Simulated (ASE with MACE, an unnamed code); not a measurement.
# Which site? Al in place of Cu in Σ13 (320)[001] symmetric tilt boundary in Cu with 13 % Al, 5 of 10 solute atoms at the boundaries (76 atoms), part 3 of 3

Aim: make Al in place of Cu at several sites of Σ13 (320)[001] symmetric tilt boundary in Cu with 13 % Al, 5 of 10 solute atoms at the boundaries (76 atoms), relax each, and compare their energies.

unnamed code; Kohn-Sham DFT, PBE, PAW (set soft_2), plane waves.

So far. Step 8 (Al on a site of Cu, site Cu42): The relaxation converged after 4 steps, 0.198 eV below its start, with a largest force component of 0.022 eV/Å.

### Step 9. Al on a site of Cu, site Cu53

The site has 12 bonded neighbours (Al4Cu8) at 2.65 Å on average, in the lower grain. 

Contents of input.yaml:

```yaml
crystal:
  lattice:
    - [7.36996, 0.0, 0.0]
    - [1.84249, 6.64319, 0.0]
    - [0.0, 0.0, 19.8096]
  atoms:
    [... atom lines 1 to 49 left out ...]
    - { symbol: Cu, position: [0.74529, 0.00374, 0.27331] }
    - { symbol: Al, position: [0.85264, 0.6297, 0.30293] }
    - { symbol: Cu, position: [0.93876, 0.2316, 0.32158] }
    - { symbol: Al, position: [0.52856, 0.8569, 0.35696] }
    - { symbol: Cu, position: [0.63128, 0.47267, 0.37206] }
    - { symbol: Cu, position: [0.71893, 0.08372, 0.40876] }
    - { symbol: Al, position: [0.80651, 0.71678, 0.43848] }
    [... atom lines 57 to 76 left out ...]
kpoints:
  mp_grid: { grid: [2, 2, 1] }
hamiltonian:
  xc: pbe
scf:
  occupations: { method: fermi_dirac, width: 0.1 }
output:
  forces: true
  eigenvalues: true
relax:
  f_tol: 0.05
  max_steps: 90
```

The run is started by

```console
$ dft run input.yaml --threads 5 --pin off --max-ram 81920MiB --backend cuda --events-out ev --progress --plain --runs-dir out
```

Numbers of over 12 decimals in the logs are rounded to 6 here.

The program printed:

```text
[...]
GPU FFT provider: cuFFT
GPU libraries: cuBLAS 13.8.2, cuFFT 12.4.0, cuSOLVER 12.3.4
Crystal: 76 atoms, lattice volume = 969.879 Å³
Basis set: ecut = 420 eV, 18961 PW (Γ), exchange–correlation on 100×96×270 points (8 copies of the dense FFT grid, shifted against one another)
Bands: 761, of which v1, the nominal top of the filled ones, is band 634 counted from 1 (633 counted from 0)
Symmetry: 1 space group operations
[...]
k-points: 4
[...]
GPU buffer pool allocated for 324000 grid points (all kernels)
[...]
SCF iter   1: F=—  HF=-436550.619541 eV  |F-HF|=—  |Δ(HF+E_count)|=         —  Δρ=4.93e-3  dr2=2.19e0  ethr=1.77e-3  ⟨swp⟩=5.0  Hψ=10685  notcnv=0  defer=236
[...]
SCF iter   7: F=—  HF=-436550.567271 eV  |F-HF|=—  |Δ(HF+E_count)|=   1.30e-5  Δρ=5.78e-5  dr2=7.89e-5  ethr=4.47e-8  ⟨swp⟩=2.2  Hψ=4647  notcnv=0  defer=296
SCF iter   8: F=-436550.567248 eV  HF=-436550.567264 eV  |F-HF|=1.54e-5  |Δ(HF+E_count)|=   7.42e-6  Δρ=1.79e-5  dr2=1.60e-5  ethr=4.93e-9  ⟨swp⟩=8.2  Hψ=12941  notcnv=0
SCF 1 converged in 8 iterations: F = -436550.567248 eV  dr2 = 1.60e-5
[...]
relax step   1: F+E_penalty+E_count = -436550.56724850 eV  Δ(F+E_penalty+E_count) = +0.000e0 eV  max|allowed force component| = 9.077e-1 eV/Å  Δτ_max = 0.0000 Å  (8 SCF iters, dr2 threshold 6.25e-5 eV, accepted)
[...]
relax step   2: F+E_penalty+E_count = -436550.73074925 eV  Δ(F+E_penalty+E_count) = -1.635e-1 eV  max|allowed force component| = 3.905e-1 eV/Å  Δτ_max = 0.0682 Å  (6 SCF iters, dr2 threshold 5.15e-5 eV, accepted)
[...]
relax step   3: F+E_penalty+E_count = -436550.77714658 eV  Δ(F+E_penalty+E_count) = -4.640e-2 eV  max|allowed force component| = 1.621e-1 eV/Å  Δτ_max = 0.2000 Å  (10 SCF iters, dr2 threshold 9.53e-6 eV, accepted)
[...]
relax step   4: F+E_penalty+E_count = -436550.81878794 eV  Δ(F+E_penalty+E_count) = -4.164e-2 eV  max|allowed force component| = 1.981e-2 eV/Å  Δτ_max = 0.0755 Å  (9 SCF iters, dr2 threshold 4.53e-6 eV, accepted)
[...]
relax step   5: F+E_penalty+E_count = -436550.81879095 eV  Δ(F+E_penalty+E_count) = -3.005e-6 eV  max|allowed force component| = 1.982e-2 eV/Å  Δτ_max = 0.0000 Å  (6 SCF iters, accepted)
SCF converged after 6 iterations
Free energy (F): -436550.818791 eV
[...]
Internal energy: -436550.155914 eV  (E = F + TS)
E sigma→0 (E₀):  -436550.487352 eV
Entropy (-TS):   -0.662877 eV (-8.722 meV/atom)
Fermi energy:    14.720486 eV
[...]
Σ components = -436550.818791   (vs F -436550.818791, Δ=0.00e0)
--- Forces (eV/Å), atoms counted from 1 ---
  atom   1  Cu    -0.00150100     0.00225182    -0.00089875
  atom   2  Cu    -0.00011102     0.00238330    -0.00266616
  atom   3  Cu    -0.00305473     0.00414513     0.00153533
  atom   4  Cu     0.00219023     0.00204563     0.00259696
[...]
atom  76  Cu     0.00314991     0.00123890    -0.00804239
  max |Σ_I F_I| component: 3.11e-6 eV/Å
--- Band table (eV) ---
[...]
--- Relaxed structure (5 steps of the walk, 5 accepted, 0 SCFs on fresh bases) ---
  F+E_penalty+E_count = -436550.81879095 eV   max|allowed force component| = 1.982e-2 eV/Å
  atoms:
    - { symbol: Cu, position: [0.187702, 0.264464, 0.998349] }
    - { symbol: Cu, position: [0.294364, 0.843594, 0.997782] }
    - { symbol: Cu, position: [0.373447, 0.478319, 0.057067] }
    - { symbol: Cu, position: [0.474601, 0.088094, 0.063998] }
[...]
- { symbol: Cu, position: [0.916833, 0.290094, 0.560853] }
```

It took 9 s on 1 × NVIDIA H100 80GB HBM3 with 5 threads of AMD EPYC 7R13 (Zen 3), shared host; peak memory 1.6 GiB; 23 s of CPU time.

That memory is the host's; the program planned 18.7 GiB on the GPU.

The relaxation converged after 5 steps, 0.252 eV below its start, with a largest force component of 0.020 eV/Å.

Local excerpt of 13 atoms (numbers count through the whole input) about the Al atom, after relaxation; x, y, z are measured from there.

```csv
atom,x,y,z,distance (Å),bonds
Al53,0.00,0.00,0.00,0.00,12
Cu18,-1.77,-0.99,1.48,2.51,12
Cu54,0.22,-2.51,0.13,2.52,12
Cu17,-1.67,1.55,1.12,2.54,12
Cu13,-1.69,-1.49,-1.22,2.56,12
Cu55,1.96,1.46,0.78,2.57,11
Cu12,-1.68,1.03,-1.80,2.67,12
Al14,0.08,2.58,-0.84,2.71,12
Al56,2.10,-0.96,1.50,2.75,12
Cu58,0.20,0.46,2.74,2.78,13
Cu50,1.98,1.00,-1.81,2.87,12
Al51,2.15,-1.48,-1.22,2.89,12
Al48,0.08,-0.42,-2.88,2.91,12
```

The column of bonds counts only the pairs Cu-Cu within 3.12 Å, Cu-Al within 3.12 Å, Al-Al within 3.12 Å; other neighbours, such as metal atoms beside each other in a compound, aren't counted, and periodic images can show an atom twice.

The largest move is 0.23 Å, by Al53.

### Step 10. Al on a site of Cu, site Cu63

The site has 12 bonded neighbours (Al2Cu10) at 2.59 Å on average, in the upper grain. 

Input and log are left out; they have the form of those shown for this kind of step.

Run time: 7.5 s. Hardware: 1 × NVIDIA H100 80GB HBM3 with 5 threads of AMD EPYC 7R13 (Zen 3), shared host; peak memory 1.6 GiB.

That memory is the host's; the program planned 18.7 GiB on the GPU.

The relaxation converged after 4 steps, 0.123 eV below its start, with a largest force component of 0.012 eV/Å.

### Step 11. Al on a site of Cu, site Cu68

The site has 12 bonded neighbours (Cu12) at 2.58 Å on average, in the upper grain. 

Input and log are left out; they have the form of those shown for this kind of step.

The job ended after 5.9 s (1 × NVIDIA H100 80GB HBM3 with 5 threads of AMD EPYC 7R13 (Zen 3), shared host; peak memory 1.6 GiB).

That memory is the host's; the program planned 18.7 GiB on the GPU.

The relaxation converged after 3 steps, 0.0182 eV below its start, with a largest force component of 0.012 eV/Å.

### Step 12. Al on a site of Cu, site Cu62

The site has 11 bonded neighbours (Cu11) at 2.63 Å on average, in the upper grain. 

Input and log are left out; they have the form of those shown for this kind of step.

Run time: 6.1 s. Hardware: 1 × NVIDIA H100 80GB HBM3 with 5 threads of AMD EPYC 7R13 (Zen 3), shared host; peak memory 1.6 GiB.

That memory is the host's; the program planned 18.7 GiB on the GPU.

The relaxation converged after 3 steps, 0.0172 eV below its start, with a largest force component of 0.018 eV/Å.

The surroundings of the Al atom, after relaxation, nearest first, numbered as they follow in the input and with coordinates relative to it.

```csv
atom,x,y,z,distance (Å),bonds
Al62,0.00,0.00,0.00,0.00,11
Cu60,1.85,-1.56,0.56,2.48,10
Cu22,-1.91,-1.52,0.55,2.50,10
Cu23,-0.04,2.52,0.45,2.56,12
Cu64,1.81,1.47,-1.08,2.57,12
Cu26,-1.84,1.43,-1.10,2.58,12
Cu40,1.83,1.01,1.70,2.69,13
Cu63,-0.02,-2.61,-0.75,2.71,12
Cu2,-1.86,1.00,1.74,2.73,13
Cu67,-0.02,0.47,-2.71,2.75,12
Cu65,1.83,-1.02,-1.79,2.76,12
Cu27,-1.86,-1.05,-1.82,2.81,12
```

The column of bonds counts only the pairs Cu-Cu within 3.12 Å, Cu-Al within 3.12 Å, Al-Al within 3.12 Å; other neighbours, such as metal atoms beside each other in a compound, aren't counted, and periodic images can show an atom twice.

The largest move is 0.05 Å, by Al62.

### Step 13. Al on a site of Cu, site Cu44

The site has 12 bonded neighbours (Al3Cu9) at 2.59 Å on average, in the lower grain. 

Input and log are left out; they have the form of those shown for this kind of step.

Wall time 7.4 s (1 × NVIDIA H100 80GB HBM3 with 5 threads of AMD EPYC 7R13 (Zen 3), shared host); peak memory 1.6 GiB; 19 s of CPU time.

That memory is the host's; the program planned 18.7 GiB on the GPU.

The relaxation converged after 4 steps, 0.200 eV below its start, with a largest force component of 0.016 eV/Å.

### Step 14. The sites compared

All these cells hold the same atoms, so their energies can be compared with no chemical potential.

```csv
site,neighbours,mean distance (Å),atoms within 6 Å,region,distance to the other part (Å; 6 means 6 or more),energy over the best site (eV),before relaxation (eV),gain on relaxing (eV)
Cu62,Cu11,2.63,76,upper grain,2.7,0.00,0.00,0.02
Cu68,Cu12,2.58,71,upper grain,5.0,0.12,0.12,0.02
Cu43,Al2Cu9,2.64,76,lower grain,3.5,0.14,0.27,0.15
Cu60,Al2Cu8,2.53,69,upper grain,2.4,0.26,0.45,0.21
Cu63,Al2Cu10,2.59,70,upper grain,2.5,0.32,0.43,0.12
Cu42,Al3Cu9,2.63,73,lower grain,2.6,0.47,0.65,0.20
Cu53,Al4Cu8,2.65,77,lower grain,4.7,0.53,0.76,0.25
Cu44,Al3Cu9,2.59,70,lower grain,4.2,0.59,0.77,0.20
Cu50,Al5Cu7,2.64,75,lower grain,6.0,0.68,0.88,0.22
```

Neighbours are those of the relaxed host within 3.12 Å (Cu-Cu), 3.12 Å (Cu-Al); other pairs aren't counted.

### Step 15. Findings

The cheapest site is Cu62 (11 neighbours, Cu11, in the upper grain); the dearest, Cu50 (12 neighbours, Al5Cu7, in the lower grain), costs 0.68 eV more. Over 9 sites the energy shows no clear trend with the distance to the other part. Sites with the same first shell differ by up to 0.12 eV, from their geometry, farther neighbours or both. Relaxation gains 0.017 to 0.25 eV and leaves the best site the same.

Caveats: Defects are neutral and interact with their images. Only 9 of the 66 Cu sites were tried; unless symmetry makes the others alike to these, a cheaper one may exist. The stress is far from hydrostatic: its diagonal is -1.7, -4.1, 0.5 GPa, compression counted positive. The host structure and its lattice constant were typed by rule, without a check against the phase diagram. The pressure of -1.8 GPa shows the cell to be stretched for this functional.

The DFT runs together took 86 s of wall time.

[Logs are printed without paths, hosts, clocks, repeated set-up lines and the standing remarks that a program may print on its own settings, such as how far it seeks lower states.]

[Hosts, paths, dates, database ids (printed as entryN), source tags and the programs' standing remarks are cut or masked in the printed files.]
